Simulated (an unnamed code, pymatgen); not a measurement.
## Indexing a powder pattern

A single-phase powder gives the lines below with X-rays of λ = 0.3542 Å. Its formula is CdCu2S2. Its calculated density is 6.24 g/cm³.

Simulated with pymatgen: kinematic powder X-ray diffraction, neutral independent atoms without anomalous dispersion, Lorentz-polarisation factor of an unpolarised beam without monochromator; no thermal factor. In this Laue class inequivalent planes fall at the same angle; a line is named by one strong member, which may differ between radiations. Listed are lines of intensity 1 or more between 2° and 16°.

```
2θ (°)      I
 6.279    4.8
 6.924  100.0
 8.808   56.8
 9.425    7.3
10.698   53.8
11.273   32.0
12.414    5.2
12.754   18.5
13.873   14.9
14.021   11.3
14.275   12.7
15.565   11.7
15.740    3.5
```

**Task.** Index the lines, give the cell and say what the absences tell of the space group.

A cell with hexagonal axes accounts for every line: 1/d² = 4(h² + hk + k²)/(3a²) + l²/c². Least squares over the listed lines gives 4/(3a²) = 0.092354 and 1/c² = 0.023911 Å⁻².

| 2θ (°) | 1/d² obs | hkl | 1/d² calc |
| --- | --- | --- | --- |
| 6.279 | 0.09563 | 002 | 0.09564 |
| 6.924 | 0.11626 | 101 | 0.11626 |
| 8.808 | 0.18800 | 102 | 0.18800 |
| 9.425 | 0.21520 | 003 | 0.21520 |
| 10.698 | 0.27708 | 110 | 0.27706 |
| 11.273 | 0.30756 | 013 | 0.30755 |
| 12.414 | 0.37272 | 112 | 0.37271 |
| 12.754 | 0.39333 | 201 | 0.39333 |
| 13.873 | 0.46502 | 022 | 0.46506 |
| 14.021 | 0.47495 | 104 | 0.47493 |
| 14.275 | 0.49222 | 113 | 0.49226 |
| 15.565 | 0.58463 | 203 | 0.58461 |
| 15.740 | 0.59777 | 005 | 0.59777 |

Cell: a = 3.800 Å, c = 6.467 Å; volume 80.9 Å³.

In the true structure no condition holds for general hkl: the lattice is primitive. The space group sets no further condition on zones or rows. Absences alone leave P3, P-3, P312, P321, P3m1, P31m, P-31m, P-3m1, P6, P-6, P6/m, P622, P6mm, P-6m2, P-62m and P6/mmm; intensities must choose among them.

Z = ρV/(1.6605 M) = 6.24 × 80.9/(1.6605 × 303.63) = 1.00, so Z = 1.

The pattern was computed from this structure, CdCu2S2, P-3m1 (no. 164):

```csv
site,atom,x,y,z
1a,Cd,0,0,0
2d,Cu,1/3,2/3,0.3949
2d,S,1/3,2/3,0.7515
```

The structure is made up (other elements in a known structure type) and was relaxed with DFT (PBEsol) in that symmetry; it need not be stable.

Wall times of the underlying runs (CdCu2S2), all on 4 threads of Intel Xeon 6975P-C (Granite Rapids), shared host:

| program | run | level | atoms | k-mesh | cutoff | wall time |
| --- | --- | --- | --- | --- | --- | --- |
| pymatgen | X-ray powder pattern | – | – | – | – | 1 s |
| unnamed code | cell relaxation | PBEsol, spin-polarised | 5 | 8×8×4 | 420 eV | 15 s |

[Logs are printed without paths, hosts, clocks, repeated set-up lines and the standing remarks that a program may print on its own settings, such as how far it seeks lower states.]

[A formula made up here can match a known compound.]
